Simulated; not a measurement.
Computed results, one entry a study.

```
Lattice dynamics of BiSb (model cell, started as rocksalt type)
1.0
     0.00000    3.19783    3.19783
     3.19783    0.00000    3.19783
     3.19783    3.19783    0.00000
Sb Bi
1 1
Direct
  0.00000 0.00000 0.00000
  0.50000 0.50000 0.50000
# method: DFT PBE, scalar-relativistic, plane waves, PAW
# program: unnamed code
# settings of one run: cutoff 420 eV, 12×12×12 k-mesh, 4×4×4 q-mesh, Methfessel-Paxton occupations, smearing width 0.2 eV
# cost: 2 runs, 7.3 min in all on 4 threads of Arm Neoverse V2, shared host (the runs of this entry)
# notes: The structure was built from a prototype and need not be the compound’s stable phase. The program’s warnings: eigensolver not converged and vibrations at or below zero. With no gap, or one that is small against the smearing, the frequencies hang on the k mesh and the smearing, most of all near Kohn anomalies. Spin-orbit coupling is left out, which can matter for the heavy elements here. A phonon run warned that its eigensolver left some bands unconverged in a pass. The starting cell was built on a prototype and not taken from a measurement, so the phase need not exist. These are harmonic frequencies at zero temperature: [rest of the remark cut]
# space group (within 0.01 Å): Fm-3m
# volume per atom: 32.7 Å³
# electronic character: no gap on this mesh
# highest optical mode at the zone centre (no LO-TO term): -112 cm⁻¹
# lowest optical zone-centre mode: -112 cm⁻¹
# lowest mode on the q mesh (acoustic modes at Γ apart): -112 cm⁻¹
# highest frequency on the path or at a solved wavevector: 127 cm⁻¹
# imaginary modes on the 4×4×4 q mesh: yes
```

[Logs are printed without paths, hosts, clocks, repeated set-up lines and the standing remarks that a program may print on its own settings, such as how far it seeks lower states.]

[Hosts, paths, dates, database ids (printed as entryN), source tags and the programs' standing remarks are cut or masked in the printed files.]
